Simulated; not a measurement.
# A defect in a wire: Ni wire along [111], 7 atoms a period, divacancy of Ni and Ni, part 3 of 5

Wanted: the relaxed defect and the transmission past it, beside the channels of the perfect wire.

DFT PBE, plane waves, PAW; relaxation of a wire's period (the session's first sound run).

So far. Step 2 (Relaxation of atoms and period): The cell's length comes to 5.686 Å with an absolute moment of 7.24 μB a cell. Step 3 (The wire at its relaxed period): At the computed energy nearest the Fermi level there are 3 spin-up and 0 spin-down channels.

**4. Relaxation of the scattering region**

This step: DFT PBE, plane waves, PAW; relaxation of a junction in a wire, ends held.

System of this step: Ni wire along [111], 7 atoms a period, divacancy of Ni and Ni. The cell holds 26 atoms: 26 Ni. Its edges and angles: a = 9.289 Å, b = 9.674 Å, c = 22.742 Å, α = 90.0°, β = 90.0°, γ = 90.0°. Regions: held atoms, 14 atoms (14 Ni); free atoms, 12 atoms (12 Ni). Vacuum lies along a and b. The structure's axis is c.

12 atoms at the defect are free to relax, while 14 stay where the perfect wire has them, so that the ends still repeat as a lead. The cutoff is set under the files' recommended one to save time.

Contents of input.yaml:

```yaml
crystal:
  lattice:
    - [9.289, 0.0, 0.0]
    - [0.0, 9.674, 0.0]
    - [0.0, 0.0, 22.742065589]
  atoms:
    - { symbol: Ni, position: [0.5, 0.5, 0.0], spin: 0.67 }
    - { symbol: Ni, position: [0.374138345, 0.429980034, 0.082626759], spin: 0.92 }
    - { symbol: Ni, position: [0.5, 0.639688367, 0.082526205], spin: 0.92 }
    - { symbol: Ni, position: [0.625861655, 0.429980034, 0.082626759], spin: 0.92 }
    - { symbol: Ni, position: [0.374138345, 0.570019966, 0.167373241], spin: 0.92 }
    - { symbol: Ni, position: [0.5, 0.360311633, 0.167473795], spin: 0.92 }
    - { symbol: Ni, position: [0.625861655, 0.570019966, 0.167373241], spin: 0.92 }
    - { symbol: Ni, position: [0.374138345, 0.429980034, 0.332626759], spin: 0.92 }
    - { symbol: Ni, position: [0.625861655, 0.429980034, 0.332626759], spin: 0.92 }
    - { symbol: Ni, position: [0.374138345, 0.570019966, 0.417373241], spin: 0.92 }
    - { symbol: Ni, position: [0.5, 0.360311633, 0.417473795], spin: 0.92 }
    - { symbol: Ni, position: [0.625861655, 0.570019966, 0.417373241], spin: 0.92 }
    - { symbol: Ni, position: [0.5, 0.5, 0.5], spin: 0.67 }
    - { symbol: Ni, position: [0.374138345, 0.429980034, 0.582626759], spin: 0.92 }
    - { symbol: Ni, position: [0.5, 0.639688367, 0.582526205], spin: 0.92 }
    - { symbol: Ni, position: [0.625861655, 0.429980034, 0.582626759], spin: 0.92 }
    - { symbol: Ni, position: [0.374138345, 0.570019966, 0.667373241], spin: 0.92 }
    - { symbol: Ni, position: [0.5, 0.360311633, 0.667473795], spin: 0.92 }
    - { symbol: Ni, position: [0.625861655, 0.570019966, 0.667373241], spin: 0.92 }
    - { symbol: Ni, position: [0.5, 0.5, 0.75], spin: 0.67 }
    - { symbol: Ni, position: [0.374138345, 0.429980034, 0.832626759], spin: 0.92 }
    - { symbol: Ni, position: [0.5, 0.639688367, 0.832526205], spin: 0.92 }
    - { symbol: Ni, position: [0.625861655, 0.429980034, 0.832626759], spin: 0.92 }
    - { symbol: Ni, position: [0.374138345, 0.570019966, 0.917373241], spin: 0.92 }
    - { symbol: Ni, position: [0.5, 0.360311633, 0.917473795], spin: 0.92 }
    - { symbol: Ni, position: [0.625861655, 0.570019966, 0.917373241], spin: 0.92 }
magnetization:
  spin_polarized: true
kpoints:
  mp_grid: { grid: [1, 1, 1] }
scf:
  occupations: { method: fermi_dirac, width: 0.1 }
hamiltonian:
  xc: pbe
relax:
  constraints: [{ sites: [0, 1, 2, 3, 4, 5, 6, 19, 20, 21, 22, 23, 24, 25] }]
  f_tol: 0.07
  max_steps: 30
basis:
  ecutwfc: "340 eV"
```

Run with:

```
> dft run input.yaml --threads 8 --pin off --max-ram 16384MiB --backend cpu --events-out ev --progress --plain --runs-dir out
```

Numbers of over 12 decimals in the logs are rounded to 6 here.

What it wrote:

```text
[...]
Crystal: 26 atoms, lattice volume = 2043.643 Å³
Basis set: ecut = 340 eV, 29079 PW (Γ), exchange–correlation on 120×120×288 points (8 copies of the dense FFT grid, shifted against one another)
Bands: 295, of which v1, the nominal top of the filled ones, is band 234 counted from 1 (233 counted from 0)
Symmetry: 2 space group operations
[...]
k-points: 1
[...]
Starting moments: Σ|m| = 23.17 μB on 26 of 26 sites
[...]
SCF iter   1: F=—  HF=-151755.215943 eV  |F-HF|=—  |Δ(HF+E_count)|=         —  Δρ=2.69e-2 (↑2.69e-2 ↓1.99e-2)  dr2=7.37e1  dr2_m=1.98e0  M=25.421 μB ∫|m|=26.034 μB  β_m=0.30  ethr=3.10e-3  ⟨swp⟩=7.0  Hψ=2658  notcnv=0  defer=37
[...]
SCF iter  27: F=-151786.018036 eV  HF=-151786.018074 eV  |F-HF|=3.83e-5  |Δ(HF+E_count)|=   1.10e-6  Δρ=3.28e-5 (↑4.80e-6 ↓3.28e-5)  dr2=4.08e-5  dr2_m=4.49e-6  M=25.927 μB ∫|m|=27.587 μB  ethr=8.57e-9  ⟨swp⟩=1.0  Hψ=1188  notcnv=0
SCF 1 converged in 27 iterations: F = -151786.018036 eV  dr2 = 4.08e-5
[...]
relax step   1: F+E_penalty+E_count = -151786.01803578 eV  Δ(F+E_penalty+E_count) = +0.000e0 eV  max|allowed force component| = 5.988e-1 eV/Å  Δτ_max = 0.0000 Å  (27 SCF iters, dr2 threshold 1.00e-4 eV, accepted)
[...]
SCF iter  10: F=-151786.165727 eV  HF=-151786.165730 eV  |F-HF|=2.54e-6  |Δ(HF+E_count)|=   4.43e-7  Δρ=1.02e-5 (↑2.61e-6 ↓1.02e-5)  dr2=2.95e-6  dr2_m=3.78e-7  M=25.881 μB ∫|m|=27.553 μB  ethr=9.18e-10  ⟨swp⟩=1.0  Hψ=1447  notcnv=0
SCF 2 converged in 10 iterations: F = -151786.165727 eV  dr2 = 2.95e-6
relax step   2: F+E_penalty+E_count = -151786.16572717 eV  Δ(F+E_penalty+E_count) = -1.477e-1 eV  max|allowed force component| = 3.962e-1 eV/Å  Δτ_max = 0.1708 Å  (10 SCF iters, dr2 threshold 2.24e-5 eV, accepted)
SCF iter   1: F=—  HF=-151786.055188 eV  |F-HF|=—  |Δ(HF+E_count)|=         —  Δρ=7.16e-3 (↑4.03e-3 ↓7.16e-3)  dr2=1.16e0  dr2_m=2.48e-1  M=25.704 μB ∫|m|=27.399 μB  β_m=0.30  ethr=2.30e-3  ⟨swp⟩=4.0  Hψ=1589  notcnv=0  defer=40
[...]
SCF iter  10: F=-151786.312420 eV  HF=-151786.312422 eV  |F-HF|=2.74e-6  |Δ(HF+E_count)|=   4.31e-7  Δρ=1.21e-5 (↑3.07e-6 ↓1.21e-5)  dr2=3.34e-6  dr2_m=5.68e-7  M=25.781 μB ∫|m|=27.472 μB  ethr=9.72e-10  ⟨swp⟩=1.5  Hψ=1516  notcnv=0
SCF 3 converged in 10 iterations: F = -151786.312420 eV  dr2 = 3.34e-6
relax step   3: F+E_penalty+E_count = -151786.31241956 eV  Δ(F+E_penalty+E_count) = -1.467e-1 eV  max|allowed force component| = 1.836e-1 eV/Å  Δτ_max = 0.1969 Å  (10 SCF iters, dr2 threshold 9.81e-6 eV, accepted)
[... from here on, the SCF cycles and remarks between the steps are left out ...]
relax step   4: F+E_penalty+E_count = -151786.44589985 eV  Δ(F+E_penalty+E_count) = -1.335e-1 eV  max|allowed force component| = 1.983e-1 eV/Å  Δτ_max = 0.1950 Å  (10 SCF iters, dr2 threshold 7.23e-6 eV, accepted)
relax step   5: F+E_penalty+E_count = -151786.58722606 eV  Δ(F+E_penalty+E_count) = -1.413e-1 eV  max|allowed force component| = 2.195e-1 eV/Å  Δτ_max = 0.1952 Å  (10 SCF iters, dr2 threshold 8.44e-6 eV, accepted)
relax step   6: F+E_penalty+E_count = -151786.73829516 eV  Δ(F+E_penalty+E_count) = -1.511e-1 eV  max|allowed force component| = 2.366e-1 eV/Å  Δτ_max = 0.1952 Å  (9 SCF iters, dr2 threshold 4.82e-5 eV, accepted)
relax step   7: F+E_penalty+E_count = -151786.90292990 eV  Δ(F+E_penalty+E_count) = -1.646e-1 eV  max|allowed force component| = 2.541e-1 eV/Å  Δτ_max = 0.1952 Å  (9 SCF iters, dr2 threshold 5.60e-5 eV, accepted)
relax step   8: F+E_penalty+E_count = -151787.08178246 eV  Δ(F+E_penalty+E_count) = -1.789e-1 eV  max|allowed force component| = 2.741e-1 eV/Å  Δτ_max = 0.1952 Å  (9 SCF iters, dr2 threshold 6.46e-5 eV, accepted)
relax step   9: F+E_penalty+E_count = -151787.25820494 eV  Δ(F+E_penalty+E_count) = -1.764e-1 eV  max|allowed force component| = 2.866e-1 eV/Å  Δτ_max = 0.1907 Å  (9 SCF iters, dr2 threshold 7.51e-5 eV, accepted)
relax step  10: F+E_penalty+E_count = -151787.36816647 eV  Δ(F+E_penalty+E_count) = -1.100e-1 eV  max|allowed force component| = 2.078e-1 eV/Å  Δτ_max = 0.1997 Å  (8 SCF iters, dr2 threshold 8.22e-5 eV, accepted)
relax step  11: F+E_penalty+E_count = -151787.43355072 eV  Δ(F+E_penalty+E_count) = -6.538e-2 eV  max|allowed force component| = 1.881e-1 eV/Å  Δτ_max = 0.2000 Å  (9 SCF iters, dr2 threshold 2.27e-5 eV, accepted)
relax step  12: F+E_penalty+E_count = -151787.49076537 eV  Δ(F+E_penalty+E_count) = -5.721e-2 eV  max|allowed force component| = 1.345e-1 eV/Å  Δτ_max = 0.1948 Å  (9 SCF iters, dr2 threshold 1.86e-5 eV, accepted)
relax step  13: F+E_penalty+E_count = -151787.54894592 eV  Δ(F+E_penalty+E_count) = -5.818e-2 eV  max|allowed force component| = 1.040e-1 eV/Å  Δτ_max = 0.1969 Å  (10 SCF iters, dr2 threshold 9.26e-6 eV, accepted)
relax step  14: F+E_penalty+E_count = -151787.59517993 eV  Δ(F+E_penalty+E_count) = -4.623e-2 eV  max|allowed force component| = 9.405e-2 eV/Å  Δτ_max = 0.1951 Å  (10 SCF iters, dr2 threshold 5.54e-6 eV, accepted)
relax step  15: F+E_penalty+E_count = -151787.62378102 eV  Δ(F+E_penalty+E_count) = -2.860e-2 eV  max|allowed force component| = 1.142e-1 eV/Å  Δτ_max = 0.1909 Å  (10 SCF iters, dr2 threshold 5.29e-6 eV, accepted)
relax step  16: F+E_penalty+E_count = -151787.64652843 eV  Δ(F+E_penalty+E_count) = -2.275e-2 eV  max|allowed force component| = 4.089e-2 eV/Å  Δτ_max = 0.1910 Å  (9 SCF iters, dr2 threshold 1.07e-5 eV, accepted)
relax step  17: F+E_penalty+E_count = -151787.64653396 eV  Δ(F+E_penalty+E_count) = -5.529e-6 eV  max|allowed force component| = 4.079e-2 eV/Å  Δτ_max = 0.0000 Å  (5 SCF iters, accepted)
relax step  18: F+E_penalty+E_count = -151787.66082152 eV  Δ(F+E_penalty+E_count) = -1.429e-2 eV  max|allowed force component| = 9.286e-2 eV/Å  Δτ_max = 0.1921 Å  (14 SCF iters, accepted)
relax step  19: F+E_penalty+E_count = -151787.66325555 eV  Δ(F+E_penalty+E_count) = -2.434e-3 eV  max|allowed force component| = 4.476e-2 eV/Å  Δτ_max = 0.1033 Å  (9 SCF iters, dr2 threshold 8.58e-6 eV, accepted)
[...]
SCF iter   4: F=-151787.663257 eV  HF=-151787.663257 eV  |F-HF|=7.16e-8  |Δ(HF+E_count)|=   6.13e-8  Δρ=2.25e-6 (↑6.58e-7 ↓2.25e-6)  dr2=9.42e-8  dr2_m=1.96e-8  M=25.285 μB ∫|m|=27.146 μB  ethr=1.06e-11  ⟨swp⟩=2.0  Hψ=1657  notcnv=0
SCF 20 converged in 4 iterations: F = -151787.663257 eV  dr2 = 9.42e-8
[...]
atom  20  Ni     0.00000000    -0.07928756    -1.50434288
  atom  21  Ni    -0.02341256    -0.00763228    -0.04869009
  atom  22  Ni     0.00000000     0.04304471    -0.04754469
  atom  23  Ni     0.02341256    -0.00763228    -0.04869009
  atom  24  Ni    -0.06419065     0.02970352     0.04480418
  atom  25  Ni     0.00000000    -0.09002088     0.05563175
  atom  26  Ni     0.06419065     0.02970352     0.04480418
  max |Σ_I F_I| component: 5.16e-5 eV/Å
--- The result so far, ahead of a search for a lower minimum behind the relaxation; the run's own can be another ---
--- Relaxed structure (20 steps of the walk, 20 accepted, 0 SCFs on fresh bases) ---
  F+E_penalty+E_count = -151787.66325718 eV   max|allowed force component| = 4.478e-2 eV/Å
  atoms:
    - { symbol: Ni, position: [0.5, 0.5, 0.0] }
    - { symbol: Ni, position: [0.374138, 0.429980034, 0.082627] }
    - { symbol: Ni, position: [0.5, 0.639688367, 0.082526205] }
    - { symbol: Ni, position: [0.625861655, 0.429980034, 0.082627] }
    - { symbol: Ni, position: [0.374138, 0.570019966, 0.167373241] }
    - { symbol: Ni, position: [0.5, 0.360311633, 0.167473795] }
    - { symbol: Ni, position: [0.625861655, 0.570019966, 0.167373241] }
    - { symbol: Ni, position: [0.379731, 0.472367, 0.260859] }
    - { symbol: Ni, position: [0.620269, 0.472367, 0.260859] }
    - { symbol: Ni, position: [0.381076, 0.439302, 0.369630] }
    - { symbol: Ni, position: [0.5, 0.292011, 0.305129] }
    - { symbol: Ni, position: [0.618924, 0.439302, 0.369630] }
    - { symbol: Ni, position: [0.5, 0.454855, 0.472831] }
    - { symbol: Ni, position: [0.377833, 0.395437, 0.568106] }
    - { symbol: Ni, position: [0.5, 0.598597, 0.560694] }
    - { symbol: Ni, position: [0.622167, 0.395437, 0.568106] }
    - { symbol: Ni, position: [0.377413, 0.549560, 0.653515] }
    - { symbol: Ni, position: [0.5, 0.346184, 0.661064] }
    - { symbol: Ni, position: [0.622587, 0.549560, 0.653515] }
    - { symbol: Ni, position: [0.5, 0.5, 0.75] }
    - { symbol: Ni, position: [0.374138, 0.429980034, 0.832626759] }
    - { symbol: Ni, position: [0.5, 0.639688367, 0.832526205] }
    - { symbol: Ni, position: [0.625861655, 0.429980034, 0.832626759] }
    - { symbol: Ni, position: [0.374138, 0.570019966, 0.917373241] }
    - { symbol: Ni, position: [0.5, 0.360311633, 0.917473795] }
    - { symbol: Ni, position: [0.625861655, 0.570019966, 0.917373241] }
--- Search for a lower minimum behind the relaxation: the rows below count on from the relaxation's ---
SCF iter   1: F=—  HF=-151757.426935 eV  |F-HF|=—  |Δ(HF+E_count)|=         —  Δρ=2.72e-2 (↑2.72e-2 ↓1.88e-2)  dr2=6.46e1  dr2_m=2.43e0  M=25.631 μB ∫|m|=26.368 μB  β_m=0.30  ethr=3.10e-3  ⟨swp⟩=7.0  Hψ=2685  notcnv=0  defer=18
[...]
SCF iter  17: F=-151787.663257 eV  HF=-151787.663257 eV  |F-HF|=5.27e-9  |Δ(HF+E_count)|=   2.76e-9  Δρ=5.29e-7 (↑1.15e-7 ↓5.29e-7)  dr2=6.25e-9  dr2_m=1.07e-9  M=25.285 μB ∫|m|=27.146 μB  ethr=8.64e-12  ⟨swp⟩=1.0  Hψ=1433  notcnv=0
SCF 1 converged in 17 iterations: F = -151787.663257 eV  dr2 = 6.25e-9
a single-point calculation of the run's input, under the relaxation's own `scf.mixing.negative_modes` where the relaxation goes by `scf.lower_state_search: light` itself or types `scf.max_iter`, was made at the relaxed geometry, from the atoms, in 17 SCF iterations in all. It converged -0.0 meV from the relaxation's final energy, with moments (0.69, 0.91, 0.86, 0.91, 0.91, 0.90, 0.91, 0.86, 0.86, 0.88, 0.81, 0.88, 0. [...]
SCF converged after 4 iterations
Magnetization: 25.2851 μB (246.6426 up, 221.3574 down)
Absolute magnetization: 27.1559 μB (∫|ρ↑−ρ↓|, with the PAW one-centre terms)
[...]
Per-site moments (μB) at R_I (Å): [(0.691460, 0.953988), (0.908791, 0.954715), (0.863666, 0.953988), (0.908791, 0.954715), (0.909522, 0.959923), (0.901385, 0.965864), (0.909522, 0.959923), (0.863940, 0.921674), (0.863940, 0.921674), (0.882537, 0.911363), (0.807920, 0.950173), (0.882537, 0.911363), (0.834165, 1.004200), (0.968369, 0.936219), (0.956402, 0.938731), (0.968369, 0.936219), (0.963326, 0.939436), (0.958252, 0.940376), (0.963326, 0.939436), (0.747270, 0.953988), (0.934773, 0.954715), (0.938378, 0.953988), (0.934773, 0.954715), (0.934609, 0.954715), (0.932084, 0.953988), (0.934609, 0.954715)]
Free energy (F): -151787.663257 eV
[...]
Internal energy: -151786.140868 eV  (E = F + TS)
E sigma→0 (E₀):  -151786.902063 eV
Entropy (-TS):   -1.522389 eV (-58.553 meV/atom)
Fermi energy:    -1.077436 eV
[...]
--- Forces (eV/Å), atoms counted from 1 ---
  atom   1  Ni     0.00000000    -0.05245974    -0.06878862
  atom   2  Ni    -0.04263094    -0.01622458     0.02612502
  atom   3  Ni     0.00000000     0.15924931    -0.10750792
  atom   4  Ni     0.04263094    -0.01622458     0.02612502
  atom   5  Ni     0.05918975    -0.15129053     0.24981429
  atom   6  Ni     0.00000000     0.28370701     1.09867654
  atom   7  Ni    -0.05918975    -0.15129053     0.24981429
  atom   8  Ni    -0.02177457     0.01127252     0.00745055
  atom   9  Ni     0.02177457     0.01127252     0.00745055
  atom  10  Ni     0.00708149     0.02822208     0.01061597
  atom  11  Ni     0.00000000    -0.03477022    -0.02328632
  atom  12  Ni    -0.00708149     0.02822208     0.01061597
  atom  13  Ni     0.00000000    -0.04477707     0.00217601
  atom  14  Ni     0.00467132     0.01520523     0.00787406
  atom  15  Ni     0.00000000     0.00498401    -0.00632399
  atom  16  Ni    -0.00467132     0.01520523     0.00787406
  atom  17  Ni     0.00733701    -0.00749453     0.00289610
  atom  18  Ni     0.00000000     0.00685915    -0.00042976
  atom  19  Ni    -0.00733701    -0.00749453     0.00289610
  atom  20  Ni     0.00000000    -0.07928756    -1.50434288
  atom  21  Ni    -0.02341256    -0.00763228    -0.04869009
  atom  22  Ni     0.00000000     0.04304471    -0.04754469
  atom  23  Ni     0.02341256    -0.00763228    -0.04869009
  atom  24  Ni    -0.06419065     0.02970352     0.04480418
  atom  25  Ni     0.00000000    -0.09002088     0.05563175
  atom  26  Ni     0.06419065     0.02970352     0.04480418
  max |Σ_I F_I| component: 5.16e-5 eV/Å
--- Relaxed structure (20 steps of the walk, 20 accepted, 0 SCFs on fresh bases) ---
  F+E_penalty+E_count = -151787.66325718 eV   max|allowed force component| = 4.478e-2 eV/Å
  atoms:
    - { symbol: Ni, position: [0.5, 0.5, 0.0] }
    - { symbol: Ni, position: [0.374138, 0.429980034, 0.082627] }
    - { symbol: Ni, position: [0.5, 0.639688367, 0.082526205] }
    - { symbol: Ni, position: [0.625861655, 0.429980034, 0.082627] }
    - { symbol: Ni, position: [0.374138, 0.570019966, 0.167373241] }
    - { symbol: Ni, position: [0.5, 0.360311633, 0.167473795] }
    - { symbol: Ni, position: [0.625861655, 0.570019966, 0.167373241] }
    - { symbol: Ni, position: [0.379731, 0.472367, 0.260859] }
    - { symbol: Ni, position: [0.620269, 0.472367, 0.260859] }
    - { symbol: Ni, position: [0.381076, 0.439302, 0.369630] }
    - { symbol: Ni, position: [0.5, 0.292011, 0.305129] }
    - { symbol: Ni, position: [0.618924, 0.439302, 0.369630] }
    - { symbol: Ni, position: [0.5, 0.454855, 0.472831] }
    - { symbol: Ni, position: [0.377833, 0.395437, 0.568106] }
    - { symbol: Ni, position: [0.5, 0.598597, 0.560694] }
    - { symbol: Ni, position: [0.622167, 0.395437, 0.568106] }
    - { symbol: Ni, position: [0.377413, 0.549560, 0.653515] }
    - { symbol: Ni, position: [0.5, 0.346184, 0.661064] }
    - { symbol: Ni, position: [0.622587, 0.549560, 0.653515] }
    - { symbol: Ni, position: [0.5, 0.5, 0.75] }
    - { symbol: Ni, position: [0.374138, 0.429980034, 0.832626759] }
    - { symbol: Ni, position: [0.5, 0.639688367, 0.832526205] }
    - { symbol: Ni, position: [0.625861655, 0.429980034, 0.832626759] }
    - { symbol: Ni, position: [0.374138, 0.570019966, 0.917373241] }
    - { symbol: Ni, position: [0.5, 0.360311633, 0.917473795] }
    - { symbol: Ni, position: [0.625861655, 0.570019966, 0.917373241] }
```

Run time: 4 min. Hardware: 8 threads of Arm Neoverse V2, shared host; peak memory 2.6 GiB.

Step by step:

```tsv
step	energy less that of the first step (eV)	largest force component (eV/Å)
1	0.0000	0.5988
2	-0.1477	0.3962
3	-0.2944	0.1836
4	-0.4279	0.1983
5	-0.5692	0.2195
6	-0.7203	0.2366
7	-0.8849	0.2541
8	-1.0637	0.2741
9	-1.2402	0.2866
10	-1.3501	0.2078
11	-1.4155	0.1881
12	-1.4727	0.1345
13	-1.5309	0.1040
14	-1.5771	0.0940
15	-1.6057	0.1142
16	-1.6285	0.0409
17	-1.6285	0.0408
18	-1.6428	0.0929
19	-1.6452	0.0448
20	-1.6452	0.0448
20	-1.6452	0.0448
```

Forces are held to the 2 operations that the run works with; a distortion that breaks them can't arise in this run.

The atoms that moved most (Å):

```tsv
atom	dx	dy	dz	length
Ni11	0.000	-0.661	-2.555	2.639
Ni8	0.052	0.410	-1.632	1.684
Ni9	-0.052	0.410	-1.632	1.684
Ni10	0.064	-1.265	-1.086	1.668
Ni12	-0.064	-1.265	-1.086	1.668
Ni13	0.000	-0.437	-0.618	0.757
Ni15	0.000	-0.398	-0.497	0.636
Ni14	0.034	-0.334	-0.330	0.471
```

Numbers from this step:

- energy at zero smearing: -151786.9021 eV
- total moment: 25.29 μB
- absolute moment: 27.16 μB

Site moment by element, in μB:

```tsv
element	atoms	mean	spread (r.m.s.)	least	largest
Ni	26	0.899	0.067	0.691	0.968
```

The atoms farthest from the mean of their element:

```tsv
atom	x, y, z (Å)	site moment (μB)
Ni1	4.64, 4.84, 0.00	0.691
Ni20	4.64, 4.84, 17.06	0.747
Ni11	4.64, 2.82, 6.94	0.808
Ni14	3.51, 3.83, 12.92	0.968
Ni16	5.78, 3.83, 12.92	0.968
Ni17	3.51, 5.32, 14.86	0.963
Ni19	5.78, 5.32, 14.86	0.963
Ni13	4.64, 4.40, 10.75	0.834
```

The largest force component on a free atom ends at 0.045 eV/Å, under the limit of 0.07.  9 atoms of the wire itself, hydrogen apart, moved by over 0.45 Å, up to 2.64 Å.

(Part 3 of 5 ends here.)

[Logs are printed without paths, hosts, clocks, repeated set-up lines and the standing remarks that a program may print on its own settings, such as how far it seeks lower states.]

[Hosts, paths, dates, database ids (printed as entryN), source tags and the programs' standing remarks are cut or masked in the printed files.]
